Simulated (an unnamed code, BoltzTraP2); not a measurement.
**KScS2 (invented, chalcopyrite type): deformation potentials from strained cells**

Wanted: volume and shear deformation potentials of KScS2 (invented, chalcopyrite type), with elastic constants from the same runs. The cell was relaxed beforehand at this level; its volume lies 20.9 % under that of the starting entry.

Method: DFT PBEsol, scalar-relativistic, plane waves, PAW, in the unnamed code.

## 1. Set-up

The structure is tetragonal, space group I-42d (No. 122). Conventional cell: a = 7.036 Å, b = 7.036 Å, c = 9.252 Å, α = 90.00°, β = 90.00°, γ = 90.00°. Nearest to K lie 4 S at 3.13 Å. Nearest to Sc lie 4 S at 2.42 Å. S has 2 Sc at 2.42 Å and 2 K at 3.13 Å nearest. Farther neighbours and most contacts between anions are not listed.

## 2. Tight relaxation

The runs that follow take small differences, which need a base closer to rest than an ordinary relaxation gives.

Input file input.yaml:

```yaml
crystal:
  lattice:
    - [-3.5182372235, 3.5182372235, 4.6261559229]
    - [3.5182372235, -3.5182372235, 4.6261559229]
    - [3.5182372235, 3.5182372235, -4.6261559229]
  atoms:
    - { symbol: K, position: [0.0, 0.0, 0.0] }
    - { symbol: K, position: [0.75, 0.25, 0.5] }
    - { symbol: Sc, position: [0.5, 0.5, 0.0] }
    - { symbol: Sc, position: [0.25, 0.75, 0.5] }
    - { symbol: S, position: [0.375, 0.7957489206, 0.9207489206] }
    - { symbol: S, position: [0.875, 0.4542510794, 0.0792510794] }
    - { symbol: S, position: [0.2042510794, 0.125, 0.5792510794] }
    - { symbol: S, position: [0.5457489206, 0.625, 0.4207489206] }
kpoints:
  mp_grid: { grid: [6, 6, 6] }
hamiltonian:
  xc: pbesol
scf:
  occupations: { method: fixed }
output:
  forces: true
  stress: true
  eigenvalues: true
relax:
  adjacent_minimum: "off"
  f_tol: 0.001
  max_steps: 60
  cell: { stress_tol: 0.01 }
```

Command:

```bash
> dft run input.yaml --threads 4 --pin off --max-ram 9216MiB --backend cpu --events-out ev --progress --plain --runs-dir out
```

Numbers of over 12 decimals in the logs are rounded to 6 here.

The program printed:

```text
Engine: dft, aarch64-unknown-linux-gnu
Pseudopotentials: kind: paw
Pseudopotential: K, paw, valence charge 9, recommended cutoff 420 eV (normal), K.paw
Pseudopotential: Sc, paw, valence charge 11, recommended cutoff 420 eV (normal), Sc.paw
Pseudopotential: S, paw, valence charge 6, recommended cutoff 420 eV (normal), S.paw
Functional definition: PBEsol
  exchange = pbesol_x
[...]
- [3.518684, 3.518684, -4.627800]
  atoms:
    - { symbol: K, position: [0, 0, 0] }
    - { symbol: K, position: [0.75, 0.25, 0.500000] }
    - { symbol: Sc, position: [0.5, 0.5, 0] }
    - { symbol: Sc, position: [0.25, 0.75, 0.500000] }
    - { symbol: S, position: [0.375, 0.795784, 0.920784] }
    - { symbol: S, position: [0.875, 0.454216, 0.079216] }
    - { symbol: S, position: [0.204216, 0.125000, 0.579216] }
    - { symbol: S, position: [0.545784, 0.625, 0.420784] }
[key lines of the parts left out:]
SCF converged after 5 iterations
Free energy (F): -10807.213814 eV
Fermi energy:    3.084007 eV
P = ⅓ Tr σ = 0.0013 GPa (0.013 kbar)
```

Elapsed: 16 s, on 4 threads of Arm Neoverse V2, shared host; peak memory 0.67 GiB; 61 s of CPU time.

Little changed from the start: no atom moved by 0.005 Å and no cell edge by 0.1 %.

Numbers from this step:

```yaml
free_energy: -10807.2138 eV
pressure: 0.001269 GPa
energy_per_atom: -1350.9017 eV
volume_per_atom: 28.65 Å³
vbm_k: -0.5, -0.5, -0.5
cbm_k: 0, 0, 0
gap_on_the_ground_state_mesh: 3.060 eV
direct_gap_on_the_ground_state_mesh: 3.194 eV
```

## 3. Curvature at the band edges

Central differences along 13 directions give the curvature at each extremum. Two step lengths are used, which the caption names.

Input file input.yaml:

```yaml
crystal:
  lattice:
    - [-3.5186842265, 3.5186842265, 4.6277997489]
    - [3.5186842265, -3.5186842265, 4.6277997489]
    - [3.5186842265, 3.5186842265, -4.6277997489]
  atoms:
    - { symbol: K, position: [0.0, 0.0, 0.0] }
    - { symbol: K, position: [0.75, 0.25, 0.5] }
    - { symbol: Sc, position: [0.5, 0.5, 0.0] }
    - { symbol: Sc, position: [0.25, 0.75, 0.5] }
    - { symbol: S, position: [0.375, 0.7957837319, 0.9207837319] }
    - { symbol: S, position: [0.875, 0.4542162681, 0.0792162681] }
    - { symbol: S, position: [0.2042162681, 0.125, 0.5792162681] }
    - { symbol: S, position: [0.5457837319, 0.625, 0.4207837319] }
kpoints:
  mp_grid: { grid: [6, 6, 6] }
hamiltonian:
  xc: pbesol
scf:
  occupations: { method: gaussian, width: 0.01 }
  n_extra_bands: 14
output:
  eigenvalues: true
  eigenstates:
    kpoints:
      - [0.0, 0.0, 0.0]
      - [-0.004480128, 0.004480128, 0.004480128]
      - [0.004480128, -0.004480128, 0.004480128]
      - [0.005892298, 0.005892298, -0.005892298]
      - [0.0, 0.0, 0.006335858]
      - [-0.006335858, 0.006335858, 0.0]
      - [0.000998555, 0.007334412, -0.000998555]
      - [-0.007334412, -0.000998555, 0.007334412]
      [... 204 more points cut here ...]
checkpoint:
  read: start.run
  write: ck
  compress: false
  write_wavefunctions: false
  write_every: 100000
```

The program printed:

```text
Warning: checkpoint.read: basis.xc_grid differs: saved 2, current 1 (points along each axis for each point of the dense box; where the key is left out runs that use forces, runs that use the stress, dielectric runs by a finite field, finite-displacement phonons, runs of phonons.displacement_patterns under a GGA or a meta-GGA, phonons by method: dfpt, dielectric runs by the response, runs on support functions, runs on [...]
[...]
--- Band table (eV; the first three rows and the last of 30) ---
  k-point 0: bands = [... 28 lower, 2.3588, 2.5059, 2.9503, 2.9503, 6.1444, 6.2159, 6.5295, 6.5295, ... 10 higher]
  k-point 1: bands = [... 28 lower, 2.3512, 2.6010, 2.8625, 2.9721, 6.2066, 6.2815, 6.4689, 6.4705, ... 10 higher]
  k-point 2: bands = [... 28 lower, 2.4730, 2.7298, 2.7792, 2.8896, 6.3386, 6.3547, 6.5139, 6.6641, ... 10 higher]
  k-point 29: bands = [... 28 lower, 2.6512, 2.6512, 3.0840, 3.0840, 6.3857, 6.3857, 6.6669, 6.6669, ... 10 higher]
[key lines of the parts left out:]
SCF converged after 3 iterations
Free energy (F): -10807.213913 eV
Fermi energy:    4.614229 eV
```

Wall time 46 s (4 threads); peak memory 1.3 GiB.

Numbers from this step:

| Item | Value |
| --- | --- |
| free energy | -10807.2139 eV |
| gap | 3.055 eV |
| least direct gap at the extrema | 3.194 eV |

Principal masses from central differences at 0.008 and 0.03 1/Å; none where several bands meet, where no mass tensor could be fitted or where the gap at the point is too small for a parabola; further search points (duplicates, points on the flank of a listed extremum, points without a mass tensor) are left out. Band extrema:

| band | point | k1 | k2 | k3 | valleys in the zone | degeneracy | E - E_VBM (eV) | direct gap there (eV) | m1 (m_e) | m2 (m_e) | m3 (m_e) | DOS mass of one valley (m_e) | conductivity mass (m_e) | non-parabolicity (1/eV) |
| --- | --- | --- | --- | --- | --- | --- | --- | --- | --- | --- | --- | --- | --- | --- |
| conduction | Γ | 0 | 0 | 0 | 1 | 1 | 3.055 | 3.194 | 1.93 | 2.55 | 2.55 | 2.32 | 2.3 | - |
| conduction | N | 0 | -0.5 | 0 | 4 | 1 | 3.124 | 3.293 | 1.32 | 1.73 | 3.83 | 2.06 | 1.88 | - |
| valence | S_0 | 0.3958 | -0.3958 | 0.3958 | 4 | 1 | 0 | 3.262 | 0.94 | 2.46 | 6.99 | 2.53 | 1.86 | - |

The refined gap is 3.055 eV, 6 meV under the value on the ground-state mesh, which misses an extremum.

## 4. Strained cell: uniform, +0.5 %

Uniform scaling of the cell gives the volume potentials and the stiffness against it.

The cell differs from the one that the last finished run ended in (a 6.795 → 6.829 Å, b 6.795 → 6.829 Å, c 6.795 → 6.829 Å).

Input file input.yaml:

```yaml
crystal:
  lattice:
    - [-3.5362776477, 3.5362776477, 4.6509387477]
    - [3.5362776477, -3.5362776477, 4.6509387477]
    - [3.5362776477, 3.5362776477, -4.6509387477]
  atoms:
    - { symbol: K, position: [0.0, 0.0, 0.0] }
    - { symbol: K, position: [0.75, 0.25, 0.5] }
    - { symbol: Sc, position: [0.5, 0.5, 0.0] }
    - { symbol: Sc, position: [0.25, 0.75, 0.5] }
    - { symbol: S, position: [0.375, 0.7957837319, 0.9207837319] }
    - { symbol: S, position: [0.875, 0.4542162681, 0.0792162681] }
    - { symbol: S, position: [0.2042162681, 0.125, 0.5792162681] }
    - { symbol: S, position: [0.5457837319, 0.625, 0.4207837319] }
kpoints:
  mp_grid: { grid: [4, 4, 4] }
hamiltonian:
  xc: pbesol
scf:
  occupations: { method: gaussian, width: 0.01 }
  n_extra_bands: 9
output:
  forces: true
  stress: true
  eigenvalues: true
  eigenstates:
    kpoints:
      - [0.0, 0.0, 0.0]
      - [0.5, 0.0, 0.5]
      - [0.0, 0.5, 0.0]
      - [0.5, 0.0, 0.0]
      - [0.0, 0.5, 0.5]
      - [-0.395848335, 0.395848335, -0.395848335]
      - [-0.395848335, 0.395848335, 0.395848335]
  write_potential: true
  volumetric_format: npy
relax:
  adjacent_minimum: "off"
  f_tol: 0.002
  max_steps: 30
```

The program printed:

```text
[...]
atoms:
    - { symbol: K, position: [0, 0, 0] }
    - { symbol: K, position: [0.75, 0.250000, 0.5] }
    - { symbol: Sc, position: [0.5, 0.5, 0] }
    - { symbol: Sc, position: [0.250000, 0.75, 0.5] }
    - { symbol: S, position: [0.375000, 0.793615, 0.918615] }
    - { symbol: S, position: [0.875, 0.456385, 0.081385] }
    - { symbol: S, position: [0.206385, 0.125, 0.581385] }
    - { symbol: S, position: [0.543615, 0.625, 0.418615] }
[key lines of the parts left out:]
SCF converged after 2 iterations
Free energy (F): -10807.209356 eV
Fermi energy:    4.487883 eV
P = ⅓ Tr σ = -0.4101 GPa (-4.101 kbar)
```

Wall time 10 s (4 threads); peak memory 0.63 GiB; 38 s of CPU time.

The steps of the relaxation:

| step | energy less that of the first step (eV) | largest force component (eV/Å) |
| --- | --- | --- |
| 1 | 0.0000 | 0.0861 |
| 2 | -0.0025 | 0.0191 |
| 3 | -0.0026 | 0.0001 |
| 4 | -0.0026 | 0.0001 |

Forces are held to the 8 operations that the run works with; a distortion that breaks them can't arise in this run.

The atoms that moved most (Å):

| atom | dx | dy | dz | length |
| --- | --- | --- | --- | --- |
| S7 | 0.000 | 0.015 | 0.000 | 0.015 |
| S6 | 0.015 | 0.000 | 0.000 | 0.015 |
| S8 | 0.000 | -0.015 | 0.000 | 0.015 |
| S5 | -0.015 | 0.000 | 0.000 | 0.015 |

Final coordinates:

```xyz
8
Lattice="-3.5363 3.5363 4.6509 3.5363 -3.5363 4.6509 3.5363 3.5363 -4.6509" Properties=species:S:1:pos:R:3 pbc="T T T"
K     0.0000    0.0000    0.0000
K     0.0000    3.5363    2.3255
Sc    0.0000    0.0000    4.6509
Sc    3.5363    0.0000    2.3255
S     4.7288    1.7681    1.1627
S    -1.1925    1.7681    5.8137
S     1.7681    2.3437   -1.1627
S     1.7681    1.1925    3.4882
```

From the run's Fermi level; bands 1 to 32 are filled. Levels at the listed points:

| k1 | k2 | k3 | band 30 (eV) | band 31 (eV) | band 32 (eV) | band 33 (eV) | band 34 (eV) | band 35 (eV) |
| --- | --- | --- | --- | --- | --- | --- | --- | --- |
| 0 | 0 | 0 | -2.078 | -1.639 | -1.639 | 1.521 | 1.612 | 1.91 |
| 0.5 | 0 | 0.5 | -1.937 | -1.746 | -1.678 | 1.61 | 1.736 | 2.011 |
| 0 | 0.5 | 0 | -1.937 | -1.746 | -1.678 | 1.61 | 1.736 | 2.011 |
| 0.5 | 0 | 0 | -1.937 | -1.746 | -1.678 | 1.61 | 1.736 | 2.011 |
| 0 | 0.5 | 0.5 | -1.937 | -1.746 | -1.678 | 1.61 | 1.736 | 2.011 |
| -0.3958 | 0.3958 | -0.3958 | -1.92 | -1.662 | -1.516 | 1.741 | 1.903 | 1.933 |
| -0.3958 | 0.3958 | 0.3958 | -1.92 | -1.662 | -1.516 | 1.741 | 1.903 | 1.933 |

The pressure is -0.41 GPa.

## 5. Strained cell: uniform, -0.5 %

The same strain reversed: the difference of the two runs gives the linear term.

The cell differs from the one that the last finished run ended in (a 6.829 → 6.762 Å, b 6.829 → 6.762 Å, c 6.829 → 6.762 Å).

Edit input.yaml of step 4 so:

```diff
@@ -2,5 +2,5 @@
   lattice:
-    - [-3.5362776477, 3.5362776477, 4.6509387477]
-    - [3.5362776477, -3.5362776477, 4.6509387477]
-    - [3.5362776477, 3.5362776477, -4.6509387477]
+    - [-3.5010908054, 3.5010908054, 4.6046607502]
+    - [3.5010908054, -3.5010908054, 4.6046607502]
+    - [3.5010908054, 3.5010908054, -4.6046607502]
   atoms:
```

The program printed:

```text
[...]
Crystal: 8 atoms, lattice volume = 225.769 Å³
Basis set: ecut = 420 eV, 4403 PW (Γ), exchange–correlation on 96×96×96 points (8 copies of the dense FFT grid, shifted against one another)
Bands: 41, of which v1, the nominal top of the filled ones, is band 32 counted from 1 (31 counted from 0)
Symmetry: 8 space group operations
[...]
atoms:
    - { symbol: K, position: [0, 0, 0] }
    - { symbol: K, position: [0.75, 0.250000, 0.5] }
    - { symbol: Sc, position: [0.500000, 0.500000, 0] }
    - { symbol: Sc, position: [0.250000, 0.75, 0.5] }
    - { symbol: S, position: [0.375, 0.797870, 0.922870] }
    - { symbol: S, position: [0.875000, 0.452130, 0.077130] }
    - { symbol: S, position: [0.202130, 0.125000, 0.577130] }
    - { symbol: S, position: [0.547870, 0.625000, 0.422870] }
[key lines of the parts left out:]
SCF converged after 2 iterations
Free energy (F): -10807.209013 eV
Fermi energy:    4.743647 eV
P = ⅓ Tr σ = 0.4520 GPa (4.520 kbar)
```

Run time: 9.8 s. Hardware: 4 threads; peak memory 0.61 GiB.

Step by step:

| step | energy less that of the first step (eV) | largest force component (eV/Å) |
| --- | --- | --- |
| 1 | 0.0000 | 0.0883 |
| 2 | -0.0025 | 0.0192 |
| 3 | -0.0026 | 0.0002 |
| 4 | -0.0026 | 0.0002 |

Forces are held to the 8 operations that the run works with; a distortion that breaks them can't arise in this run.

The atoms that moved most (Å):

| atom | dx | dy | dz | length |
| --- | --- | --- | --- | --- |
| S5 | 0.015 | 0.000 | 0.000 | 0.015 |
| S8 | 0.000 | 0.015 | 0.000 | 0.015 |
| S6 | -0.015 | 0.000 | 0.000 | 0.015 |
| S7 | 0.000 | -0.015 | 0.000 | 0.015 |

Final coordinates:

```
K Sc S
1.0
    -3.50109    3.50109    4.60466
     3.50109   -3.50109    4.60466
     3.50109    3.50109   -4.60466
K Sc S
2 2 4
Direct
  0.00000 0.00000 0.00000
  0.75000 0.25000 0.50000
  0.50000 0.50000 0.00000
  0.25000 0.75000 0.50000
  0.37500 0.79787 0.92287
  0.87500 0.45213 0.07713
  0.20213 0.12500 0.57713
  0.54787 0.62500 0.42287
```

From the run's Fermi level; bands 1 to 32 are filled. Levels at the listed points:

| k1 | k2 | k3 | band 30 (eV) | band 31 (eV) | band 32 (eV) | band 33 (eV) | band 34 (eV) | band 35 (eV) |
| --- | --- | --- | --- | --- | --- | --- | --- | --- |
| 0 | 0 | 0 | -2.138 | -1.689 | -1.689 | 1.539 | 1.591 | 1.921 |
| 0.5 | 0 | 0.5 | -1.979 | -1.778 | -1.707 | 1.589 | 1.736 | 2.005 |
| 0 | 0.5 | 0 | -1.979 | -1.778 | -1.707 | 1.589 | 1.736 | 2.005 |
| 0.5 | 0 | 0 | -1.979 | -1.778 | -1.707 | 1.589 | 1.736 | 2.005 |
| 0 | 0.5 | 0.5 | -1.979 | -1.778 | -1.707 | 1.589 | 1.736 | 2.005 |
| -0.3958 | 0.3958 | -0.3958 | -1.954 | -1.688 | -1.533 | 1.734 | 1.879 | 1.938 |
| -0.3958 | 0.3958 | 0.3958 | -1.954 | -1.688 | -1.533 | 1.734 | 1.879 | 1.938 |

The pressure is 0.45 GPa.

## 6. Strained cell: along x, +0.5 %

A stretch along x gives the potentials and stresses for that axis.

The cell differs from the one that the last finished run ended in (a 6.762 → 6.805 Å, b 6.762 → 6.805 Å, c 6.762 → 6.805 Å, α 117.6 → 117.4°).

Edit input.yaml of step 5 so:

```diff
@@ -2,5 +2,5 @@
   lattice:
-    - [-3.5010908054, 3.5010908054, 4.6046607502]
-    - [3.5010908054, -3.5010908054, 4.6046607502]
-    - [3.5010908054, 3.5010908054, -4.6046607502]
+    - [-3.5362776477, 3.5186842265, 4.6277997489]
+    - [3.5362776477, -3.5186842265, 4.6277997489]
+    - [3.5362776477, 3.5186842265, -4.6277997489]
   atoms:
```

The program printed:

```text
[...]
Crystal: 8 atoms, lattice volume = 230.336 Å³
Basis set: ecut = 420 eV, 4515 PW (Γ), exchange–correlation on 96×96×96 points (8 copies of the dense FFT grid, shifted against one another)
Bands: 41, of which v1, the nominal top of the filled ones, is band 32 counted from 1 (31 counted from 0)
Symmetry: 4 space group operations
[...]
atoms:
    - { symbol: K, position: [8.936122694299098e-5, 8.936122694299097e-5, 0] }
    - { symbol: K, position: [0.749911, 0.249911, 0.500000] }
    - { symbol: Sc, position: [0.499824, 0.499824, 0] }
    - { symbol: Sc, position: [0.250176, 0.750176, 0.500000] }
    - { symbol: S, position: [0.375000, 0.794989, 0.919989] }
    - { symbol: S, position: [0.875, 0.455011, 0.080011] }
    - { symbol: S, position: [0.205047, 0.125, 0.580047] }
    - { symbol: S, position: [0.544953, 0.625, 0.419953] }
[key lines of the parts left out:]
SCF converged after 5 iterations
Free energy (F): -10807.212760 eV
Fermi energy:    4.572902 eV
P = ⅓ Tr σ = -0.1644 GPa (-1.644 kbar)
```

Run time: 11 s. Hardware: 4 threads; peak memory 0.61 GiB; 42 s of CPU time.

Relaxation path:

| step | energy less that of the first step (eV) | largest force component (eV/Å) |
| --- | --- | --- |
| 1 | 0.0000 | 0.0389 |
| 2 | -0.0004 | 0.0079 |
| 3 | -0.0004 | 0.0010 |

The run keeps the 4 symmetry operations that it works with, so distortions that break them were not tested.

Final coordinates:

```xyz
8
Lattice="-3.5363 3.5187 4.6278 3.5363 -3.5187 4.6278 3.5363 3.5187 -4.6278" Properties=species:S:1:pos:R:3 pbc="T T T"
K     0.0000    0.0000    0.0008
K     0.0000    3.5187    2.3131
Sc    0.0000    0.0000    4.6262
Sc    3.5363    0.0000    2.3155
S     4.7385    1.7593    1.1569
S    -1.2023    1.7593    5.7847
S     1.7681    2.3227   -1.1569
S     1.7681    1.1960    3.4708
```

From the run's Fermi level; bands 1 to 32 are filled. Levels at the listed points:

| k1 | k2 | k3 | band 30 (eV) | band 31 (eV) | band 32 (eV) | band 33 (eV) | band 34 (eV) | band 35 (eV) |
| --- | --- | --- | --- | --- | --- | --- | --- | --- |
| 0 | 0 | 0 | -2.096 | -1.657 | -1.656 | 1.522 | 1.606 | 1.912 |
| 0.5 | 0 | 0.5 | -1.954 | -1.757 | -1.688 | 1.599 | 1.735 | 2.009 |
| 0 | 0.5 | 0 | -1.954 | -1.757 | -1.688 | 1.599 | 1.735 | 2.009 |
| 0.5 | 0 | 0 | -1.947 | -1.754 | -1.686 | 1.604 | 1.734 | 2.004 |
| 0 | 0.5 | 0.5 | -1.947 | -1.754 | -1.686 | 1.604 | 1.734 | 2.004 |
| -0.3958 | 0.3958 | -0.3958 | -1.924 | -1.669 | -1.52 | 1.735 | 1.9 | 1.936 |
| -0.3958 | 0.3958 | 0.3958 | -1.939 | -1.668 | -1.519 | 1.741 | 1.891 | 1.929 |

From the first step to the last the energy fell by 0.000 eV, and the largest move was 0.006 Å (S8 and 1 other atom alike).

(Continued in part 2 of 2.)

[Launcher and loader lines and one remark on files are left out of these logs.]

[Logs are printed without paths, hosts, clocks, repeated set-up lines and the standing remarks that a program may print on its own settings, such as how far it seeks lower states.]

[Hosts, paths, dates, database ids (printed as entryN), source tags and the programs' standing remarks are cut or masked in the printed files.]
